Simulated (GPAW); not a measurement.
# VCrB2 (Amm2): the V K absorption edge

Aim: the near-edge shape at the V K edge of VCrB2 (Amm2), and what the core hole does to it.

Calculated with GPAW 26.7.0; X-ray absorption from dipole matrix elements to empty bands, plane-wave PAW LDA.

This is a report of a sequence of runs, with most program output left out.

## Step 1: The starting structure

Symmetry: Amm2, No. 38, orthorhombic system. Conventional cell: a = 2.928 Å, b = 2.973 Å, c = 7.897 Å, α = 90.00°, β = 90.00°, γ = 90.00°. Cr has 7 B at 2.18 to 2.30 Å nearest. V has 7 B at 2.19 to 2.27 Å nearest. Nearest to B lie 2 B at 1.77 Å and 4 Cr at 2.18 Å and 3 V at 2.24 to 2.27 Å. B has 2 B at 1.77 Å and 4 V at 2.19 Å and 3 Cr at 2.22 to 2.30 Å nearest. Farther neighbours are not listed.

As a file:

```xyz
4
Lattice="2.9281 0.0000 0.0000 0.0000 1.4865 3.9487 0.0000 -1.4865 3.9487" Properties=species:S:1:pos:R:3 pbc="T T T"
Cr    0.0000    0.0000    6.7420
V     1.4640    0.0000    1.1673
B     1.4640    0.0000    3.4412
B     0.0000    0.0000    4.4443
```

## Step 2: The field without a hole

The ground state comes first: it tells whether the system has a gap, which decides how the excited electron is treated.

scf.py

```python
import numpy as np
from ase import Atoms
from ase.parallel import parprint, paropen
from gpaw import GPAW, PW, FermiDirac, Mixer, MixerDif, setup_paths
from gpaw.test import gen
setup_paths.insert(0, '.')
gen('V', name='nch1s', xcname='LDA', corehole=(1, 0, 0), write_xml=True)
from gpaw.mpi import world
world.barrier()

atoms = Atoms('CrVB2',
    cell=[[2.92808635, 0, 0],
     [0, 1.48648901, 3.94872825],
     [0, -1.48648901, 3.94872825]],
    scaled_positions=[[0, 0.85369861, 0.85369861],
     [0.5, 0.14780942, 0.14780942],
     [0.5, 0.43574125, 0.43574125],
     [0, 0.56275173, 0.56275173]],
    magmoms=[3.0, 2.0, 0.0, 0.0],
    pbc=True)
atoms.calc = calc = GPAW(legacy_gpaw=True, mode=PW(430, force_complex_dtype=True), xc='LDA', setups={1: 'nch1s'},
    kpts={'size': (8, 9, 9), 'gamma': True}, occupations=FermiDirac(0.05),
    charge=0, mixer=MixerDif(0.05, 8, 50), maxiter=150,
    convergence={'density': 0.0001, 'eigenstates': 1e-6}, txt='scf.txt')
energy = atoms.get_potential_energy() + calc.get_reference_energy()
ef = calc.get_fermi_level()
out = dict(energy=energy, fermi=ef, forces=atoms.get_forces().tolist(), magmoms=atoms.get_magnetic_moments().tolist())
parprint(f'all-electron energy {energy:.4f} eV, Fermi level {ef:.4f} eV')
ev = np.array([[calc.get_eigenvalues(k, s) for k in range(len(calc.get_ibz_k_points()))] for s in range(calc.get_number_of_spins())])
out['homo'], out['lumo'], out['counts'] = ev[ev < ef].max(), ev[ev > ef].min(), sorted(set((ev < ef).sum((0, 2)).tolist()))
out['filled'] = (ev[:, 0] < ef).sum(1).tolist()
import json
with paropen('out.json', 'w') as f:
    json.dump(out, f)
```

Started as:

```sh
$ OMP_NUM_THREADS=1 mpirun -n 4 gpaw python scf.py
```

Run time: 39 s. Hardware: 4 MPI ranks of Intel Xeon Platinum 8488C (Sapphire Rapids), shared host; peak memory 0.25 GiB.

The mesh shows no gap, so the system is treated as a metal and the core electron is put at the Fermi level (neutral cell).

## Step 3: Spectrum without a core hole, V atom 2

This cheap baseline ignores the attraction of the hole: it shows the absorber's empty states as they are in the ground state. The data set with a hole of occupation 0 only carries the core orbital.

The absorber has 4 B at 2.19 Å, 2 B at 2.24 Å and 1 B at 2.27 Å (7-fold, site symmetry mm2).

xas.py

```python
import numpy as np
from ase import Atoms
from ase.parallel import parprint, paropen
from gpaw import GPAW, PW, FermiDirac, Mixer, MixerDif, setup_paths
from gpaw.test import gen
setup_paths.insert(0, '.')
gen('V', name='nch1s', xcname='LDA', corehole=(1, 0, 0), write_xml=True)
from gpaw.mpi import world
world.barrier()

atoms = Atoms('CrVB2',
    cell=[[2.92808635, 0, 0],
     [0, 1.48648901, 3.94872825],
     [0, -1.48648901, 3.94872825]],
    scaled_positions=[[0, 0.85369861, 0.85369861],
     [0.5, 0.14780942, 0.14780942],
     [0.5, 0.43574125, 0.43574125],
     [0, 0.56275173, 0.56275173]],
    magmoms=[3.0, 2.0, 0.0, 0.0],
    pbc=True)
atoms.calc = calc = GPAW(legacy_gpaw=True, mode=PW(430, force_complex_dtype=True), xc='LDA', setups={1: 'nch1s'},
    kpts={'size': (12, 12, 12), 'gamma': True}, occupations=FermiDirac(0.1),
    charge=0, mixer=MixerDif(0.05, 8, 50), maxiter=150,
    convergence={'density': 0.0001, 'eigenstates': 1e-6}, txt='scf.txt')
energy = atoms.get_potential_energy() + calc.get_reference_energy()
ef = calc.get_fermi_level()
out = dict(energy=energy, fermi=ef, forces=atoms.get_forces().tolist(), magmoms=atoms.get_magnetic_moments().tolist())
parprint(f'all-electron energy {energy:.4f} eV, Fermi level {ef:.4f} eV')
ev = np.array([[calc.get_eigenvalues(k, s) for k in range(len(calc.get_ibz_k_points()))] for s in range(calc.get_number_of_spins())])
out['homo'], out['lumo'], out['counts'] = ev[ev < ef].max(), ev[ev > ef].min(), sorted(set((ev < ef).sum((0, 2)).tolist()))
out['filled'] = (ev[:, 0] < ef).sum(1).tolist()

from ase.units import Ha
from gpaw.xas import dipole_matrix_elements
nb = int(calc.get_number_of_electrons() / 2) + 34
top = nb
nscf = calc.fixed_density(kpts={'size': (6, 7, 7), 'gamma': True},
    convergence={'eigenstates': 1.0}, txt='nscf.txt')
nscf.diagonalize_full_hamiltonian(nbands=nb)
cell = atoms.cell.array
ops = [cell.T @ U.T @ np.linalg.inv(cell.T) for U in nscf.wfs.kd.symmetry.op_scc]
E = np.arange(-25, 34, 0.1)
fwhm = np.interp(E, [4, 25], [1.01, 3.5])
Y, X, zero, highest = 0, 0, 1e9, 1e9
for spin in range(nscf.get_number_of_spins()):
    wfs = nscf.wfs
    mine = wfs.bd.get_slice()  # this rank's bands
    A = dipole_matrix_elements(wfs.setups[1])
    eps = np.zeros((wfs.kd.nibzkpts, nb))
    d = np.zeros((3, A.shape[1], wfs.kd.nibzkpts, nb), complex)
    for kpt in wfs.kpt_u:
        if kpt.s == spin and 1 in kpt.P_ani:
            eps[kpt.k, mine] = kpt.eps_n * Ha
            d[:, :, kpt.k, mine] = (kpt.weight * wfs.nspins / 2) ** 0.5 * np.inner(A, kpt.P_ani[1])
    world.sum(eps)
    world.sum(d)
    T = np.einsum('amkn,bmkn->abkn', d, d.conj()).real
    T = sum(np.einsum('ai,ijkn,bj->abkn', R, T, R) for R in ops) / len(ops)
    empty = eps > ef
    zero, highest = min(zero, eps[empty].min()), min(highest, eps[:, top - 1].min())
    lines = [(eps, T, empty)] if spin == 0 else lines + [(eps, T, empty)]
for eps, T, empty in lines:
    f = np.einsum('aakn->akn', T).reshape(3, -1)
    x = eps.ravel() - zero
    w = np.interp(x, E, fwhm) / 2.35482
    g = np.exp(-0.5 * ((E[:, None] - x) / w) ** 2) / (w * (2 * np.pi) ** 0.5)
    Y = Y + (f * empty.ravel()) @ g.T
    X = X + (f * ~empty.ravel()) @ g.T
out.update(E=E.round(2).tolist(), xas=Y.tolist(), xes=X.tolist(), zero=zero, valid=highest - zero, nk=len(eps), nb=nb)
for i in range(0, len(E), 10):
    parprint(f'{E[i]:7.2f}', *(f'{v:10.3e}' for v in Y[:, i]))
import json
with paropen('out.json', 'w') as f:
    json.dump(out, f)
```

Started as:

```sh
$ OMP_NUM_THREADS=1 mpirun -n 4 gpaw python xas.py
```

Elapsed: 2.1 min, on 4 MPI ranks; peak memory 0.36 GiB; 8.2 min of CPU time.

The V K spectrum, V atom 2, no core hole (energy from the lowest empty level; intensity scaled to a mean of 1 over the first 20 eV; polarised curves are means over the symmetry-equivalent atoms):

| E (eV) | isotropic | ε ∥ x | ε ∥ y | ε ∥ z |
| --- | --- | --- | --- | --- |
| -2.0 | 0.00 | 0.00 | 0.00 | 0.00 |
| -1.4 | 0.00 | 0.00 | 0.00 | 0.00 |
| -0.8 | 0.01 | 0.01 | 0.01 | 0.01 |
| -0.2 | 0.08 | 0.14 | 0.06 | 0.05 |
| 0.4 | 0.24 | 0.33 | 0.22 | 0.18 |
| 1.0 | 0.33 | 0.39 | 0.34 | 0.28 |
| 1.6 | 0.34 | 0.30 | 0.41 | 0.30 |
| 2.2 | 0.39 | 0.32 | 0.50 | 0.35 |
| 2.8 | 0.38 | 0.43 | 0.36 | 0.36 |
| 3.4 | 0.46 | 0.59 | 0.38 | 0.40 |
| 4.0 | 0.48 | 0.51 | 0.44 | 0.48 |
| 4.6 | 0.45 | 0.38 | 0.49 | 0.46 |
| 5.2 | 0.46 | 0.38 | 0.59 | 0.40 |
| 5.8 | 0.39 | 0.39 | 0.50 | 0.28 |
| 6.4 | 0.33 | 0.43 | 0.40 | 0.16 |
| 7.0 | 0.28 | 0.40 | 0.33 | 0.11 |
| 7.6 | 0.32 | 0.41 | 0.40 | 0.16 |
| 8.2 | 0.52 | 0.53 | 0.71 | 0.33 |
| 8.8 | 0.69 | 0.62 | 0.91 | 0.53 |
| 9.4 | 0.78 | 0.69 | 0.91 | 0.74 |
| 10.0 | 0.91 | 0.83 | 0.89 | 1.01 |
| 10.6 | 1.07 | 1.03 | 0.91 | 1.28 |
| 11.2 | 1.21 | 1.23 | 0.94 | 1.45 |
| 11.8 | 1.25 | 1.34 | 0.95 | 1.46 |
| 12.4 | 1.20 | 1.33 | 0.96 | 1.30 |
| 13.0 | 1.12 | 1.27 | 1.04 | 1.06 |
| 13.6 | 1.14 | 1.30 | 1.18 | 0.92 |
| 14.2 | 1.27 | 1.43 | 1.34 | 1.03 |
| 14.8 | 1.42 | 1.54 | 1.44 | 1.27 |
| 15.4 | 1.53 | 1.56 | 1.49 | 1.52 |
| 16.0 | 1.63 | 1.56 | 1.59 | 1.75 |
| 16.6 | 1.79 | 1.59 | 1.74 | 2.04 |
| 17.2 | 1.96 | 1.65 | 1.87 | 2.37 |
| 17.8 | 2.08 | 1.73 | 1.91 | 2.60 |
| 18.4 | 2.14 | 1.89 | 1.91 | 2.62 |
| 19.0 | 2.19 | 2.15 | 1.95 | 2.47 |
| 19.6 | 2.24 | 2.41 | 2.02 | 2.28 |
| 20.2 | 2.23 | 2.50 | 2.07 | 2.11 |
| 20.8 | 2.10 | 2.33 | 2.02 | 1.95 |
| 21.4 | 1.85 | 1.93 | 1.86 | 1.76 |
| 22.0 | 1.55 | 1.47 | 1.63 | 1.55 |
| 22.6 | 1.29 | 1.09 | 1.42 | 1.36 |
| 23.2 | 1.10 | 0.85 | 1.25 | 1.21 |
| 23.8 | 1.00 | 0.73 | 1.15 | 1.11 |
| 24.4 | 0.96 | 0.72 | 1.11 | 1.07 |
| 25.0 | 0.97 | 0.76 | 1.11 | 1.05 |
| 25.6 | 1.02 | 0.85 | 1.15 | 1.06 |
| 26.2 | 1.09 | 0.96 | 1.22 | 1.09 |
| 26.8 | 1.17 | 1.06 | 1.31 | 1.15 |
| 27.4 | 1.25 | 1.15 | 1.40 | 1.21 |
| 28.0 | 1.32 | 1.20 | 1.48 | 1.27 |
| 28.6 | 1.36 | 1.24 | 1.55 | 1.29 |
| 29.2 | 1.38 | 1.27 | 1.58 | 1.28 |
| 29.8 | 1.39 | 1.31 | 1.60 | 1.24 |
| 30.4 | 1.39 | 1.39 | 1.59 | 1.19 |
| 31.0 | 1.40 | 1.47 | 1.58 | 1.16 |
| 31.6 | 1.42 | 1.55 | 1.56 | 1.13 |

Main maxima below 30 eV (height): 3.8 eV (0.49), 11.7 eV (1.25) and 19.9 eV (2.24). A K edge sees empty p states. The weak features of the first eV are p character mixed into the empty d bands; the main 4p edge lies above them.

The same matrix elements for filled bands give the V K emission of V atom 2 (ground-state approximation; energy from the lowest empty level, largest value 1):

| E (eV) | emission |
| --- | --- |
| -24.00 | 0.00 |
| -23.25 | 0.00 |
| -22.50 | 0.00 |
| -21.75 | 0.00 |
| -21.00 | 0.00 |
| -20.25 | 0.00 |
| -19.50 | 0.00 |
| -18.75 | 0.00 |
| -18.00 | 0.00 |
| -17.25 | 0.00 |
| -16.50 | 0.00 |
| -15.75 | 0.00 |
| -15.00 | 0.00 |
| -14.25 | 0.00 |
| -13.50 | 0.00 |
| -12.75 | 0.02 |
| -12.00 | 0.11 |
| -11.25 | 0.24 |
| -10.50 | 0.28 |
| -9.75 | 0.18 |
| -9.00 | 0.16 |
| -8.25 | 0.10 |
| -7.50 | 0.18 |
| -6.75 | 0.31 |
| -6.00 | 0.29 |
| -5.25 | 0.49 |
| -4.50 | 0.63 |
| -3.75 | 0.83 |
| -3.00 | 0.98 |
| -2.25 | 0.77 |
| -1.50 | 0.29 |
| -0.75 | 0.07 |
| 0.00 | 0.03 |
| 0.75 | 0.00 |
| 1.50 | 0.00 |
| 2.25 | 0.00 |
| 3.00 | 0.00 |

Emission maxima: -10.6 eV (0.29) and -3.2 eV (1.00).

## Step 4: Supercell without a hole, the energy reference

The photon energy needs a difference of total energies, so the cell and mesh of the coming hole run are first run without a hole.

scf.py, as its differences from that of step 2:

```diff
@@ -10,14 +10,26 @@
 
-atoms = Atoms('CrVB2',
-    cell=[[2.92808635, 0, 0],
-     [0, 1.48648901, 3.94872825],
-     [0, -1.48648901, 3.94872825]],
-    scaled_positions=[[0, 0.85369861, 0.85369861],
-     [0.5, 0.14780942, 0.14780942],
-     [0.5, 0.43574125, 0.43574125],
-     [0, 0.56275173, 0.56275173]],
-    magmoms=[3.0, 2.0, 0.0, 0.0],
+atoms = Atoms('Cr4V4B8',
+    cell=[[2.92808635, -1.48648901, 3.94872825],
+     [-2.92808635, 1.48648901, 3.94872825],
+     [0, -5.94595604, 0]],
+    scaled_positions=[[0.85369861, 0.85369861, 0],
+     [0.35369861, 0.35369861, 0.25],
+     [0.85369861, 0.85369861, 0.5],
+     [0.35369861, 0.35369861, 0.75],
+     [0.39780942, 0.89780942, 0.875],
+     [0.89780942, 0.39780942, 0.125],
+     [0.39780942, 0.89780942, 0.375],
+     [0.89780942, 0.39780942, 0.625],
+     [0.68574125, 0.18574125, 0.875],
+     [0.18574125, 0.68574125, 0.125],
+     [0.68574125, 0.18574125, 0.375],
+     [0.18574125, 0.68574125, 0.625],
+     [0.56275173, 0.56275173, 0],
+     [0.06275173, 0.06275173, 0.25],
+     [0.56275173, 0.56275173, 0.5],
+     [0.06275173, 0.06275173, 0.75]],
+    magmoms=[3.0, 3.0, 3.0, 3.0, 2.0, 2.0, 2.0, 2.0, 0.0, 0.0, 0.0, 0.0, 0.0, 0.0, 0.0, 0.0],
     pbc=True)
-atoms.calc = calc = GPAW(legacy_gpaw=True, mode=PW(430, force_complex_dtype=True), xc='LDA', setups={1: 'nch1s'},
-    kpts={'size': (8, 9, 9), 'gamma': True}, occupations=FermiDirac(0.05),
+atoms.calc = calc = GPAW(legacy_gpaw=True, mode=PW(430, force_complex_dtype=True), xc='LDA', setups={4: 'nch1s'},
+    kpts={'size': (4, 4, 4), 'gamma': True}, occupations=FermiDirac(0.1),
     charge=0, mixer=MixerDif(0.05, 8, 50), maxiter=150,
```

Started as:

```sh
$ OMP_NUM_THREADS=1 mpirun -n 4 gpaw python scf.py
```

Run time: 3 min. Hardware: 4 MPI ranks; peak memory 0.47 GiB.

Reference energy: -222629.690 eV with the cores included.

## Step 5: Spectrum with XCH, V atom 2

The holes are 5.1 Å apart. In GPAW the data set carries the hole's charge, so charge=0 means a charged cell and charge=-1 a neutral one. The excited electron is kept in the cell, where it fills the lowest empty states and screens the hole. After the field has converged, empty bands are computed with the density fixed and the dipole matrix elements are summed.

xas.py

```python
import numpy as np
from ase import Atoms
from ase.parallel import parprint, paropen
from gpaw import GPAW, PW, FermiDirac, Mixer, MixerDif, setup_paths
from gpaw.test import gen
setup_paths.insert(0, '.')
gen('V', name='fch1s', xcname='LDA', corehole=(1, 0, 1), write_xml=True)
from gpaw.mpi import world
world.barrier()

atoms = Atoms('Cr4V4B8',
    cell=[[2.92808635, -1.48648901, 3.94872825],
     [-2.92808635, 1.48648901, 3.94872825],
     [0, -5.94595604, 0]],
    scaled_positions=[[0.85369861, 0.85369861, 0],
     [0.35369861, 0.35369861, 0.25],
     [0.85369861, 0.85369861, 0.5],
     [0.35369861, 0.35369861, 0.75],
     [0.39780942, 0.89780942, 0.875],
     [0.89780942, 0.39780942, 0.125],
     [0.39780942, 0.89780942, 0.375],
     [0.89780942, 0.39780942, 0.625],
     [0.68574125, 0.18574125, 0.875],
     [0.18574125, 0.68574125, 0.125],
     [0.68574125, 0.18574125, 0.375],
     [0.18574125, 0.68574125, 0.625],
     [0.56275173, 0.56275173, 0],
     [0.06275173, 0.06275173, 0.25],
     [0.56275173, 0.56275173, 0.5],
     [0.06275173, 0.06275173, 0.75]],
    magmoms=[3.0, 3.0, 3.0, 3.0, 2.0, 2.0, 2.0, 2.0, 0.0, 0.0, 0.0, 0.0, 0.0, 0.0, 0.0, 0.0],
    pbc=True)
atoms.calc = calc = GPAW(legacy_gpaw=True, mode=PW(430, force_complex_dtype=True), xc='LDA', setups={4: 'fch1s'},
    kpts={'size': (4, 4, 4), 'gamma': True}, occupations=FermiDirac(0.1),
    charge=-1, mixer=MixerDif(0.05, 8, 50), maxiter=150,
    convergence={'density': 0.0001, 'eigenstates': 1e-6}, txt='scf.txt')
energy = atoms.get_potential_energy() + calc.get_reference_energy()
ef = calc.get_fermi_level()
out = dict(energy=energy, fermi=ef, forces=atoms.get_forces().tolist(), magmoms=atoms.get_magnetic_moments().tolist())
parprint(f'all-electron energy {energy:.4f} eV, Fermi level {ef:.4f} eV')
ev = np.array([[calc.get_eigenvalues(k, s) for k in range(len(calc.get_ibz_k_points()))] for s in range(calc.get_number_of_spins())])
out['homo'], out['lumo'], out['counts'] = ev[ev < ef].max(), ev[ev > ef].min(), sorted(set((ev < ef).sum((0, 2)).tolist()))
out['filled'] = (ev[:, 0] < ef).sum(1).tolist()

from ase.units import Ha
from gpaw.xas import dipole_matrix_elements
nb = int(calc.get_number_of_electrons() / 2) + 125
top, nb = nb, nb + 8 + nb // 12
nscf = calc.fixed_density(kpts={'size': (4, 4, 4), 'gamma': True}, nbands=nb,
    convergence={'bands': top, 'eigenstates': 5e-3}, maxiter=60, txt='nscf.txt')
cell = atoms.cell.array
ops = [cell.T @ U.T @ np.linalg.inv(cell.T) for U in nscf.wfs.kd.symmetry.op_scc]
E = np.arange(-6, 34, 0.1)
fwhm = np.interp(E, [4, 25], [1.01, 3.5])
Y, X, zero, highest = 0, 0, 1e9, 1e9
for spin in range(nscf.get_number_of_spins()):
    wfs = nscf.wfs
    mine = wfs.bd.get_slice()  # this rank's bands
    A = dipole_matrix_elements(wfs.setups[4])
    eps = np.zeros((wfs.kd.nibzkpts, nb))
    d = np.zeros((3, A.shape[1], wfs.kd.nibzkpts, nb), complex)
    for kpt in wfs.kpt_u:
        if kpt.s == spin and 4 in kpt.P_ani:
            eps[kpt.k, mine] = kpt.eps_n * Ha
            d[:, :, kpt.k, mine] = (kpt.weight * wfs.nspins / 2) ** 0.5 * np.inner(A, kpt.P_ani[4])
    world.sum(eps)
    world.sum(d)
    T = np.einsum('amkn,bmkn->abkn', d, d.conj()).real
    T = sum(np.einsum('ai,ijkn,bj->abkn', R, T, R) for R in ops) / len(ops)
    empty = eps > ef
    zero, highest = min(zero, eps[empty].min()), min(highest, eps[:, top - 1].min())
    lines = [(eps, T, empty)] if spin == 0 else lines + [(eps, T, empty)]
for eps, T, empty in lines:
    f = np.einsum('aakn->akn', T).reshape(3, -1)
    x = eps.ravel() - zero
    w = np.interp(x, E, fwhm) / 2.35482
    g = np.exp(-0.5 * ((E[:, None] - x) / w) ** 2) / (w * (2 * np.pi) ** 0.5)
    Y = Y + (f * empty.ravel()) @ g.T
    X = X + (f * ~empty.ravel()) @ g.T
out.update(E=E.round(2).tolist(), xas=Y.tolist(), xes=X.tolist(), zero=zero, valid=highest - zero, nk=len(eps), nb=nb)
for i in range(0, len(E), 10):
    parprint(f'{E[i]:7.2f}', *(f'{v:10.3e}' for v in Y[:, i]))
import json
with paropen('out.json', 'w') as f:
    json.dump(out, f)
```

Started as:

```sh
$ OMP_NUM_THREADS=1 mpirun -n 4 gpaw python xas.py
```

Elapsed: 4.9 min, on 4 MPI ranks; peak memory 0.79 GiB.

The V K spectrum, V atom 2, excited-electron core hole (neutral cell) (energy from the lowest empty level; intensity scaled to a mean of 1 over the first 20 eV; polarised curves are means over the symmetry-equivalent atoms):

```csv
E (eV),isotropic,ε ∥ x,ε ∥ y,ε ∥ z
-2.0,0.00,0.00,0.00,0.00
-1.5,0.00,0.00,0.00,0.00
-1.0,0.00,0.00,0.00,0.00
-0.5,0.03,0.04,0.01,0.02
0.0,0.11,0.17,0.08,0.09
0.5,0.23,0.31,0.19,0.19
1.0,0.29,0.35,0.28,0.22
1.5,0.32,0.29,0.42,0.25
2.0,0.36,0.27,0.49,0.31
2.5,0.36,0.34,0.38,0.37
3.0,0.41,0.47,0.36,0.39
3.5,0.46,0.57,0.38,0.42
4.0,0.44,0.49,0.36,0.46
4.5,0.41,0.36,0.45,0.43
5.0,0.41,0.32,0.52,0.38
5.5,0.36,0.33,0.47,0.28
6.0,0.33,0.40,0.43,0.17
6.5,0.31,0.43,0.38,0.11
7.0,0.27,0.38,0.32,0.10
7.5,0.31,0.39,0.40,0.15
8.0,0.48,0.50,0.65,0.29
8.5,0.66,0.62,0.89,0.48
9.0,0.79,0.71,0.98,0.68
9.5,0.87,0.78,0.95,0.88
10.0,0.95,0.86,0.89,1.10
10.5,1.07,1.00,0.88,1.33
11.0,1.19,1.19,0.91,1.48
11.5,1.27,1.36,0.97,1.50
12.0,1.26,1.39,1.01,1.39
12.5,1.19,1.33,1.04,1.20
13.0,1.13,1.27,1.10,1.04
13.5,1.17,1.32,1.20,1.00
14.0,1.29,1.45,1.32,1.10
14.5,1.42,1.56,1.43,1.26
15.0,1.50,1.58,1.51,1.43
15.5,1.57,1.54,1.57,1.60
16.0,1.67,1.51,1.65,1.84
16.5,1.80,1.54,1.74,2.11
17.0,1.94,1.61,1.83,2.37
17.5,2.04,1.71,1.88,2.53
18.0,2.09,1.83,1.89,2.55
18.5,2.11,1.98,1.89,2.45
19.0,2.11,2.15,1.90,2.27
19.5,2.09,2.27,1.92,2.09
20.0,2.04,2.29,1.93,1.92
20.5,1.94,2.16,1.88,1.77
21.0,1.77,1.90,1.78,1.63
21.5,1.55,1.55,1.63,1.48
22.0,1.34,1.22,1.45,1.34
22.5,1.15,0.95,1.28,1.21
23.0,1.01,0.77,1.15,1.10
23.5,0.92,0.68,1.06,1.03
24.0,0.89,0.66,1.02,0.98
24.5,0.89,0.68,1.02,0.96
25.0,0.91,0.73,1.05,0.96
25.5,0.95,0.80,1.09,0.97
26.0,1.01,0.88,1.15,0.99
26.5,1.06,0.96,1.21,1.03
27.0,1.12,1.03,1.27,1.07
27.5,1.18,1.10,1.33,1.12
28.0,1.23,1.15,1.39,1.16
28.5,1.27,1.18,1.44,1.18
29.0,1.29,1.21,1.48,1.18
29.5,1.30,1.24,1.50,1.15
30.0,1.30,1.28,1.50,1.11
30.5,1.29,1.33,1.49,1.06
31.0,1.29,1.39,1.46,1.02
31.5,1.29,1.45,1.43,1.01
32.0,1.30,1.49,1.39,1.01
```

Main maxima below 30 eV (height): 3.6 eV (0.46), 11.7 eV (1.28) and 18.7 eV (2.11). 

The total-energy difference is 5446.32 eV.

[end of part 1 of 2]

[Logs are printed without paths, hosts, clocks, repeated set-up lines and the standing remarks that a program may print on its own settings, such as how far it seeks lower states.]

[Hosts, paths, dates, database ids (printed as entryN), source tags and the programs' standing remarks are cut or masked in the printed files.]

[Lists of maxima count a maximum above −3 eV only where it reaches 4 % of the highest in the window and stands out from its surroundings by 2 % of it (1.5 % where it reaches 55 %); shoulders and weaker maxima are passed over, and of the rest the first, up to two pre-edge ones and the few strongest are named.]
